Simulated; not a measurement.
# I on Nb(110), longbridge start, 2x2 cell: photoemission fingerprints, part 3 of 4

What would XPS and UPS show for I on Nb(110), longbridge start, 2x2 cell?

DFT, PBE, plane-wave PAW, default files, scalar-relativistic.

So far, work function, upper face (eV): step 2 (the clean face) 4.48; step 3 (relaxation) 3.91.

## (4) Bands by layer (continued)

A(k,E), top over k along the path and E. Zero: Fermi level.

Values in eV⁻¹, 12 rows by 16 columns, each cell a mean:
```
0.47 0.33 0.44 0.57 0.98 0.96 0.72 0.43 0.37 0.45 0.62 0.84 0.56 0.51 0.48 0.52
0.37 0.37 0.63 0.69 1.17 0.69 0.24 0.41 0.36 0.67 0.72 0.59 0.43 0.84 0.71 0.38
0.38 0.79 0.80 0.78 1.08 0.47 0.44 0.41 0.87 0.78 0.81 1.03 0.82 0.59 0.78 0.42
0.53 0.77 0.76 0.72 0.63 0.49 0.38 0.59 0.79 0.74 0.74 0.87 0.94 0.78 0.84 0.54
0.61 0.49 0.45 0.41 0.30 0.51 0.37 0.57 0.49 0.45 0.39 0.42 0.72 0.86 0.83 0.67
0.78 0.69 0.45 0.28 0.50 0.71 0.76 0.78 0.66 0.39 0.30 0.50 0.61 0.63 0.53 0.75
0.44 0.34 0.40 0.48 0.30 0.35 0.63 0.43 0.32 0.44 0.47 0.27 0.19 0.16 0.18 0.42
0.65 0.46 0.36 0.35 0.43 0.56 0.70 0.63 0.41 0.36 0.36 0.43 0.55 0.52 0.55 0.66
0.21 0.41 0.48 0.35 0.46 0.31 0.21 0.23 0.47 0.44 0.38 0.45 0.29 0.28 0.25 0.20
0.07 0.05 0.15 0.32 0.07 0.04 0.07 0.06 0.05 0.20 0.28 0.06 0.03 0.03 0.03 0.06
0.02 0.02 0.02 0.03 0.02 0.02 0.02 0.02 0.02 0.03 0.03 0.02 0.01 0.01 0.01 0.02
0.01 0.01 0.01 0.01 0.01 0.01 0.01 0.01 0.01 0.01 0.01 0.01 0.01 0.01 0.01 0.01
```
Columns: k along the path (Å⁻¹) from 0 to 5.89 (not evenly spaced); rows upwards: E (eV) from -7.7 to 1.71.

A(k,E), middle over k along the path and E. Zero: Fermi level.

Values in eV⁻¹, 12 rows by 16 columns, each cell a mean:
```
0.27 0.16 0.38 0.53 0.85 0.54 0.39 0.24 0.21 0.41 0.53 0.57 0.34 0.29 0.30 0.30
0.45 0.23 0.80 1.21 1.06 0.43 0.20 0.43 0.24 0.92 1.19 0.55 0.32 0.27 0.30 0.44
0.52 0.93 1.09 0.96 1.27 0.39 0.36 0.58 1.01 1.07 1.03 1.32 0.70 0.45 0.61 0.57
0.59 1.12 0.66 0.38 0.63 0.75 0.59 0.67 1.12 0.56 0.42 0.85 0.86 0.77 0.98 0.59
0.96 0.54 0.41 0.38 0.26 0.43 0.47 0.90 0.47 0.41 0.35 0.38 0.96 1.35 1.23 0.99
0.45 0.52 0.30 0.09 0.49 1.05 0.52 0.45 0.53 0.22 0.11 0.53 1.18 1.16 0.93 0.53
0.86 0.64 0.47 0.47 0.49 0.73 1.24 0.86 0.55 0.49 0.48 0.47 0.26 0.12 0.18 0.77
0.14 0.25 0.32 0.40 0.29 0.09 0.18 0.14 0.29 0.34 0.38 0.28 0.05 0.04 0.05 0.13
0.03 0.06 0.30 0.21 0.21 0.03 0.04 0.03 0.10 0.29 0.25 0.16 0.02 0.02 0.02 0.03
0.02 0.02 0.12 0.32 0.04 0.01 0.02 0.02 0.02 0.18 0.28 0.03 0.01 0.01 0.01 0.01
0.01 0.01 0.02 0.03 0.01 0.01 0.01 0.01 0.01 0.02 0.03 0.01 0.01 0.01 0.01 0.01
0.01 0.01 0.01 0.01 0.01 0.01 0.01 0.01 0.01 0.01 0.01 0.01 0.01 0.01 0.01 0.01
```
Columns: k along the path (Å⁻¹) from 0 to 5.89 (not evenly spaced); rows upwards: E (eV) from -7.7 to 1.71.

A(k,E), bottom over k along the path and E. Zero: Fermi level.

Values in eV⁻¹, 12 rows by 16 columns, each cell a mean:
```
0.70 0.50 0.62 0.86 1.84 1.25 0.80 0.63 0.58 0.62 0.90 1.38 1.05 0.63 0.65 0.84
0.65 0.46 1.17 1.45 1.97 1.27 0.31 0.72 0.43 1.29 1.47 0.87 0.63 1.27 1.22 0.68
0.63 1.59 1.89 1.93 2.32 0.70 0.69 0.70 1.79 1.90 2.00 2.35 1.39 0.90 1.16 0.67
0.86 1.74 1.45 1.09 0.97 0.88 0.63 1.00 1.82 1.33 1.11 1.48 1.70 1.38 1.55 0.87
1.36 0.67 0.48 0.48 0.33 0.81 0.65 1.26 0.56 0.50 0.44 0.49 1.46 1.87 1.70 1.43
1.06 0.97 0.45 0.13 0.72 1.51 1.18 1.05 0.92 0.31 0.16 0.76 1.20 1.07 0.90 1.09
0.96 0.82 0.80 0.79 0.75 0.75 1.47 0.96 0.76 0.83 0.82 0.68 0.25 0.12 0.17 0.82
0.11 0.26 0.52 0.61 0.40 0.09 0.16 0.11 0.35 0.53 0.59 0.37 0.05 0.04 0.04 0.10
0.04 0.04 0.38 0.48 0.22 0.03 0.04 0.04 0.08 0.44 0.48 0.16 0.03 0.02 0.02 0.03
0.02 0.02 0.10 0.26 0.04 0.02 0.02 0.02 0.02 0.15 0.23 0.03 0.02 0.01 0.01 0.02
0.01 0.01 0.02 0.04 0.02 0.01 0.01 0.01 0.01 0.03 0.03 0.02 0.01 0.01 0.01 0.01
0.01 0.01 0.01 0.02 0.01 0.01 0.01 0.01 0.01 0.01 0.02 0.01 0.01 0.01 0.01 0.01
```
Columns: k along the path (Å⁻¹) from 0 to 5.89 (not evenly spaced); rows upwards: E (eV) from -7.7 to 1.71.

Peaks of A(k,E) at the labelled points: for each region the eleven nearest the zero at most, each over 6 % of that point's highest, less those above the energy where the solved bands run out; weight and spread sum the levels within three half widths or 0.3 eV, so near peaks share levels. Peaks of the spectral function, the first 40 of 154 rows:

| point | weight on | E (eV) | A (1/eV) | weight near the peak | rms spread of levels (eV) |
| --- | --- | --- | --- | --- | --- |
| (½,0) | total | -4.24 | 1.623 | 0.705 | 0.035 |
| (½,0) | total | -3.38 | 3.733 | 2.025 | 0.1 |
| (½,0) | total | -2.64 | 3.623 | 1.91 | 0.097 |
| (½,0) | total | -1.56 | 6.637 | 3.859 | 0.124 |
| (½,0) | total | -0.32 | 0.947 | 0.452 | 0.22 |
| (½,0) | total | 0.22 | 3.054 | 1.746 | 0.113 |
| (½,0) | total | 1.7 | 2.64 | 1.753 | 0.145 |
| (½,0) | top | -5.62 | 0.112 | 0.034 | 0 |
| (½,0) | top | -5.06 | 0.26 | 0.091 | 0 |
| (½,0) | top | -4.26 | 1.344 | 0.643 | 0.035 |
| (½,0) | top | -3.4 | 0.661 | 0.321 | 0.102 |
| (½,0) | top | -2.62 | 1.394 | 0.784 | 0.161 |
| (½,0) | top | -1.52 | 1.245 | 0.812 | 0.158 |
| (½,0) | top | -0.32 | 0.309 | 0.179 | 0.229 |
| (½,0) | top | 0.22 | 0.65 | 0.361 | 0.125 |
| (½,0) | top | 0.78 | 0.262 | 0.104 | 0.173 |
| (½,0) | top | 1.54 | 0.936 | 0.511 | 0.117 |
| (½,0) | middle | -4.24 | 0.182 | 0.054 | 0.034 |
| (½,0) | middle | -3.4 | 1.503 | 0.83 | 0.086 |
| (½,0) | middle | -2.6 | 0.588 | 0.325 | 0.144 |
| (½,0) | middle | -1.58 | 2.245 | 1.268 | 0.124 |
| (½,0) | middle | 0.24 | 1.206 | 0.664 | 0.096 |
| (½,0) | middle | 1.72 | 0.494 | 0.314 | 0.144 |
| (½,0) | bottom | -3.34 | 1.627 | 0.864 | 0.095 |
| (½,0) | bottom | -2.68 | 1.693 | 0.92 | 0.103 |
| (½,0) | bottom | -1.56 | 3.19 | 1.777 | 0.097 |
| (½,0) | bottom | 0.22 | 1.202 | 0.72 | 0.119 |
| (½,0) | bottom | 1.72 | 1.478 | 0.881 | 0.123 |
| Γ | total | -4.26 | 2.225 | 0.908 | 0.015 |
| Γ | total | -3.66 | 3.483 | 1.737 | 0.125 |
| Γ | total | -2.48 | 0.573 | 0.203 | 0.157 |
| Γ | total | -1.6 | 2.617 | 2.233 | 0.191 |
| Γ | total | -1.24 | 3.097 | 2.233 | 0.191 |
| Γ | total | -0.38 | 4.401 | 3.196 | 0.222 |
| Γ | total | 0.2 | 4.491 | 3.463 | 0.218 |
| Γ | total | 0.6 | 3.595 | 3.354 | 0.23 |
| Γ | total | 1.7 | 4.02 | 1.927 | 0.078 |
| Γ | top | -2.48 | 0.365 | 0.186 | 0.158 |
| Γ | top | -1.62 | 0.782 | 0.797 | 0.196 |
| Γ | top | -1.22 | 1.183 | 0.797 | 0.196 |

The DOS has structure finer than the step of the table below, so its rows give means over 1 eV, whole bins alone (the curve runs from -30.0 to 1.43 eV). Peaks (eV: height): total -4.3: 10.3, -2.6: 23.9, -1.4: 31.9, -0.5: 28.0; Nb 4d -2.5: 19.6, -1.4: 30.6, -0.5: 24.0; Nb 5s -3.3: 4.45, -0.4: 2.89; I 5p -4.3: 6.19; Nb 5p* -2.5: 0.459, 0.1: 1.11.

* holds the states left over by the projection beside any projected weight of its own. DOS against E, zero at the Fermi level; means over each step; values in states/eV/cell:

| E (eV) | total | Nb 4d | Nb 5s | I 5p | Nb 5p* | I 5s | Nb 4p |
| --- | --- | --- | --- | --- | --- | --- | --- |
| -29 | 0.0819 | 2.1e-4 | 7.5e-5 | 0 | 0 | 0 | 0.0816 |
| -28 | 0 | 0 | 0 | 0 | 0 | 0 | 0 |
| -27 | 0 | 0 | 0 | 0 | 0 | 0 | 0 |
| -26 | 0 | 0 | 0 | 0 | 0 | 0 | 0 |
| -25 | 0 | 0 | 0 | 0 | 0 | 0 | 0 |
| -24 | 0 | 0 | 0 | 0 | 0 | 0 | 0 |
| -23 | 0 | 0 | 0 | 0 | 0 | 0 | 0 |
| -22 | 0 | 0 | 0 | 0 | 0 | 0 | 0 |
| -21 | 0 | 0 | 0 | 0 | 0 | 0 | 0 |
| -20 | 0 | 0 | 0 | 0 | 0 | 0 | 0 |
| -19 | 0 | 0 | 0 | 0 | 0 | 0 | 0 |
| -18 | 0 | 0 | 0 | 0 | 0 | 0 | 0 |
| -17 | 0 | 0 | 0 | 0 | 0 | 0 | 0 |
| -16 | 0 | 0 | 0 | 0 | 0 | 0 | 0 |
| -15 | 0 | 0 | 0 | 0 | 0 | 0 | 0 |
| -14 | 2.00 | 0.0827 | 0.0946 | 0.00214 | 0.00784 | 1.81 | 0 |
| -13 | 0.00153 | 6.4e-5 | 7.2e-5 | 0 | 6.1e-6 | 0.00139 | 0 |
| -12 | 0 | 0 | 0 | 0 | 0 | 0 | 0 |
| -11 | 0 | 0 | 0 | 0 | 0 | 0 | 0 |
| -10 | 0 | 0 | 0 | 0 | 0 | 0 | 0 |
| -9 | 0 | 0 | 0 | 0 | 0 | 0 | 0 |
| -8 | 0 | 0 | 0 | 0 | 0 | 0 | 0 |
| -7 | 0 | 0 | 0 | 0 | 0 | 0 | 0 |
| -6 | 0.163 | 0.00580 | 0.126 | 0.0257 | 0.00193 | 0.00298 | 0 |
| -5 | 3.36 | 0.397 | 1.30 | 1.55 | 0.0599 | 0.0563 | 0 |
| -4 | 6.33 | 1.53 | 2.18 | 2.50 | 0.119 | 0.00148 | 0 |
| -3 | 17.4 | 13.1 | 3.62 | 0.377 | 0.315 | 7.7e-4 | 0 |
| -2 | 18.9 | 16.9 | 1.31 | 0.330 | 0.369 | 0.00105 | 0 |
| -1 | 26.1 | 24.2 | 1.16 | 0.207 | 0.581 | 0.00490 | 0 |
| 0 | 21.3 | 18.0 | 2.18 | 0.131 | 0.950 | 0.00940 | 0 |

Sums over each group's atoms; a table of it gives point samples, which can step over narrow peaks. DOS of the group against E, zero at the Fermi level; 7 of 14 lines; values in states/eV:

| E (eV) | other layers: Nb 4d | layer 1: Nb 4d | layer 3: Nb 4d | layer 2: Nb 4d | adsorbate: I 5p | other layers: Nb 5s | layer 1: Nb 5s |
| --- | --- | --- | --- | --- | --- | --- | --- |
| -16 | 0 | 0 | 0 | 0 | 0 | 0 | 0 |
| -14 | 0 | 0.181 | 2.9e-5 | 0.00157 | 0.00472 | 1.5e-6 | 0.207 |
| -12 | 0 | 0 | 0 | 0 | 0 | 0 | 0 |
| -10 | 0 | 0 | 0 | 0 | 0 | 0 | 0 |
| -8 | 0 | 0 | 0 | 0 | 0 | 0 | 0 |
| -6 | 0 | 1.7e-4 | 0 | 0 | 7.6e-4 | 4.4e-4 | 0.00127 |
| -4 | 0.105 | 0.611 | 0.0801 | 0.177 | 2.14 | 0.539 | 0.266 |
| -2 | 3.37 | 3.70 | 3.14 | 3.42 | 0.339 | 0.345 | 0.339 |
| 0 | 5.34 | 5.12 | 4.07 | 3.91 | 0.121 | 0.758 | 0.607 |

Simulated valence spectra by photon energy, shown to 13 eV, since a deeper line would dwarf them at some energies; the 100 % can be that line's tail at the edge; this run's widths, added to any smearing of the DOS itself: Gaussian 0.35 eV, Lorentzian 0.1 eV plus 0.03 an eV of depth. The intensity by binding energy, zero at the Fermi level; values in % of the maximum within 13 eV:

| binding energy (eV) | 21.2 eV | 100 eV | 1486.7 eV | 5950 eV |
| --- | --- | --- | --- | --- |
| -1 | 1.36 | 1.56 | 1.46 | 1.59 |
| 0 | 41.6 | 44.3 | 42.4 | 39.7 |
| 1 | 88.3 | 90.5 | 88.7 | 76.1 |
| 2 | 61.0 | 66.9 | 61.9 | 59.0 |
| 3 | 49.2 | 58.5 | 54.0 | 66.9 |
| 4 | 15.0 | 46.2 | 24.3 | 68.3 |
| 5 | 7.89 | 31.8 | 14.9 | 47.5 |
| 6 | 0.850 | 2.64 | 1.47 | 4.06 |
| 7 | 0.374 | 0.952 | 0.619 | 1.46 |
| 8 | 0.231 | 0.634 | 0.431 | 1.03 |
| 9 | 0.161 | 0.543 | 0.361 | 0.937 |
| 10 | 0.119 | 0.573 | 0.349 | 1.01 |
| 11 | 0.0919 | 0.765 | 0.398 | 1.32 |
| 12 | - | 1.44 | 0.598 | 2.34 |

Maxima picked by a test of local sharpness, so broad peaks and shoulders can be missing; peaks within 0.45 eV of a curve's cut are left out. Valence peaks, by row:

| photon energy (eV) | binding energy (eV) | height (% of the maximum within 13 eV) | main shell | its share (%) |
| --- | --- | --- | --- | --- |
| 21.2 | 4.3 | 19.55 | I 5p | 58.11 |
| 21.2 | 2.4 | 70.5 | Nb 4d | 97.75 |
| 21.2 | 1.35 | 100 | Nb 4d | 99.29 |
| 21.2 | 0.5 | 84.94 | Nb 4d | 99.21 |
| 100 | 13.9 | 49.35 | I 5s | 97.5 |
| 100 | 4.3 | 69.27 | I 5p | 78.75 |
| 100 | 2.45 | 80.57 | Nb 4d | 83.12 |
| 100 | 1.35 | 100 | Nb 4d | 94.78 |
| 100 | 0.5 | 88.98 | Nb 4d | 90.7 |
| 1487 | 13.9 | 14.85 | I 5s | 94.85 |
| 1487 | 4.3 | 33.48 | I 5p | 71.36 |
| 1487 | 2.45 | 73.45 | Nb 4d | 91.02 |
| 1487 | 1.35 | 100 | Nb 4d | 97.46 |
| 1487 | 0.5 | 87.42 | Nb 4d | 95.06 |
| 5950 | 13.9 | 71.92 | I 5s | 97.81 |
| 5950 | 4.3 | 100 | I 5p | 81.7 |
| 5950 | 2.5 | 78.38 | Nb 4d | 62.29 |
| 5950 | 1.3 | 82.39 | Nb 4d | 87.14 |
| 5950 | 0.45 | 82.07 | Nb 4d | 74.99 |

The planar mean, electrostatic potential oscillates, so the rows of the table below give means over windows of 1 Å about each position, cut where the curve ends. Its maxima inside the range that stand out by 2 % of the span (Å: eV): 8.6: -1.04, 11.0: -1.10, 13.3: -1.73. Its minima: 7.4: -21.6, 9.8: -21.5, 12.2: -21.3, 14.4: -21.7.

From the Fermi level. Table of planar mean, electrostatic potential by z; means over each step:

| z (Å) | planar mean, electrostatic potential (eV) |
| --- | --- |
| 0 | 4.23 |
| 1 | 4.43 |
| 2 | 4.53 |
| 3 | 4.53 |
| 4 | 4.51 |
| 5 | 4.26 |
| 6 | 2.00 |
| 7 | -12.7 |
| 8 | -12.5 |
| 9 | -6.14 |
| 10 | -17.5 |
| 11 | -3.62 |
| 12 | -17.3 |
| 13 | -6.72 |
| 14 | -13.5 |
| 15 | -12.0 |
| 16 | -0.0160 |
| 17 | 1.06 |
| 18 | 3.13 |
| 19 | 3.86 |
| 20 | 3.90 |
| 21 | 3.90 |
| 22 | 3.90 |
| 23 | 3.96 |

Shapes are the site's partial DOS without matrix elements, which overweights lines from ligand s bands. Table of intensity, Nb L-beta2 by emission energy less the core level's binding energy, zero at the Fermi level; read off at these points:

emission energy less the core level's binding energy (eV), intensity, Nb L-beta2 (% of the unpolarised maximum) and a bar:
```
    -29.0        0.3 
    -28.0        0.2 
    -27.0        0.2 
    -26.0        0.2 
    -25.0        0.2 
    -24.0        0.3 
    -23.0        0.3 
    -22.0        0.3 
    -21.0        0.3 
    -20.0        0.4 
    -19.0        0.4 
    -18.0        0.5 
    -17.0        0.6 
    -16.0        0.7 
    -15.0        0.8 
    -14.0        1.0 
    -13.0        1.1 
    -12.0        1.2 
    -11.0        1.5 
    -10.0        1.9 
     -9.0        2.4 #
     -8.0        3.3 #
     -7.0        4.9 #
     -6.0        7.8 ##
     -5.0       14.7 ####
     -4.0       31.0 #########
     -3.0       64.0 ###################
     -2.0       90.0 ###########################
     -1.3       99.9 ##############################
     -1.0       98.4 ##############################
      0.0       62.7 ###################
      1.0       23.9 #######
```

Sums over each group's atoms; left-over states aren't shared out by site; the window's lower edge cuts through Nb 4p, whose entries are artefacts of the cut. Site centres, by row:

| group | element | shell | occupied states | centre of occupied part (eV) | centre up to the window's top (eV) |
| --- | --- | --- | --- | --- | --- |
| adsorbate | I | 5s | 1.885 | -13.52 | -13.45 |
| adsorbate | I | 5p | 5.063 | -4.004 | -3.779 |
| layer 1 | Nb | 5s | 2.726 | -3.327 | -2.593 |
| layer 1 | Nb | 4p | 1.722 | -29.91 | -29.91 |
| layer 1 | Nb | 4d | 16.97 | -1.751 | -1.151 |
| layer 2 | Nb | 5s | 2.663 | -3.128 | -2.734 |
| layer 2 | Nb | 4p | 8.719 | -29.85 | -29.85 |
| layer 2 | Nb | 4d | 16.73 | -1.743 | -1.345 |
| layer 3 | Nb | 5s | 2.697 | -3.095 | -2.698 |
| layer 3 | Nb | 4p | 7.115 | -29.87 | -29.87 |
| layer 3 | Nb | 4d | 16.66 | -1.723 | -1.299 |
| other layers | Nb | 5s | 2.981 | -2.507 | -1.799 |
| other layers | Nb | 4p | 1.136 | -29.93 | -29.93 |
| other layers | Nb | 4d | 16.82 | -1.422 | -0.857 |

Recipe: projected DOS times atomic cross section and asymmetry factor (unpolarised light, 54.7° from the beam), occupied states only, Fermi edge at 20 K, a Lorentzian width of 0.1 eV growing by 0.03 eV per eV of binding energy, and a resolution of 0.35 eV. Each atom is damped by exp[−depth/(λ cos θ)], θ = 45° from the normal, λ from the universal curve. Curves are cut 10 eV under the photon energy, above any shell that the free atom's threshold puts out of reach, or at the lower edge of the window: 11.2 eV at 21.2 eV, 30 eV at 100 eV, 30 eV at 1486.7 eV and 30 eV at 5950 eV. A star in tables and legends marks shells that hold the states left over by the projection (0.8 % of the filled ones), a stand-in for orbitals that the files don't project on. Matrix elements of the solid and inelastic losses aren't modelled, nor non-dipole terms, which matter above 3 keV.

Share of each shell in the spectrum's area (%), by photon energy:

| shell | 21.2 eV | 100 eV | 1486.7 eV | 5950 eV |
| --- | --- | --- | --- | --- |
| I 5s | 0.0 | 10.1 | 3.2 | 8.3 |
| I 5p | 5.6 | 14.3 | 6.8 | 12.1 |
| Nb 5s | 0.1 | 4.7 | 2.7 | 7.6 |
| Nb 4p | 0.0 | 21.8 | 33.8 | 51.2 |
| Nb 4d | 94.3 | 49.0 | 53.4 | 20.5 |

The window's lower edge cuts through Nb 4p, so the shares at energies that reach it are artefacts of the cut.

Cross sections used, in Mb an electron:

| shell | 21.2 eV | 100 eV | 1486.7 eV | 5950 eV |
| --- | --- | --- | --- | --- |
| I 5s | - | 0.046 | 9.6e-4 | 7.1e-5 |
| I 5p | 1.9 | 0.024 | 7.5e-4 | 3.8e-5 |
| Nb 5s | 0.024 | 0.014 | 2.0e-4 | 1.3e-5 |
| Nb 4p | - | 0.070 | 0.0026 | 9.4e-5 |
| Nb 4d | 5.1 | 0.023 | 6.5e-4 | 5.9e-6 |

Regions along c: top from 13.4 to 20.7 Å, middle from 10.4 to 13.4 Å, bottom from 3.5 to 10.4 Å.

The largest force component on a free atom is 0.030 eV/Å, so the atoms are at rest for these settings too. At the Fermi level the DOS is 21.60 states/eV a cell, and on the broadened curves Nb 4d holds 85 % of the total there.

Measured cost: 1.8 min on 8 threads of Arm Neoverse V2, shared host (SCF, states at listed k-points and DOS, PBE, Nb16I, 17 atoms, k-mesh 8×8×1, cutoff 420 eV).

[end of part 3 of 4]

[Logs are printed without paths, hosts, clocks, repeated set-up lines and the standing remarks that a program may print on its own settings, such as how far it seeks lower states.]

[Hosts, paths, dates, database ids (printed as entryN), source tags and the programs' standing remarks are cut or masked in the printed files.]

[Maps of the electrostatic potential energy from the program leave out the sawtooth potential of an applied field or a dipole correction, so their vacuum need not be flat; work functions include it.]
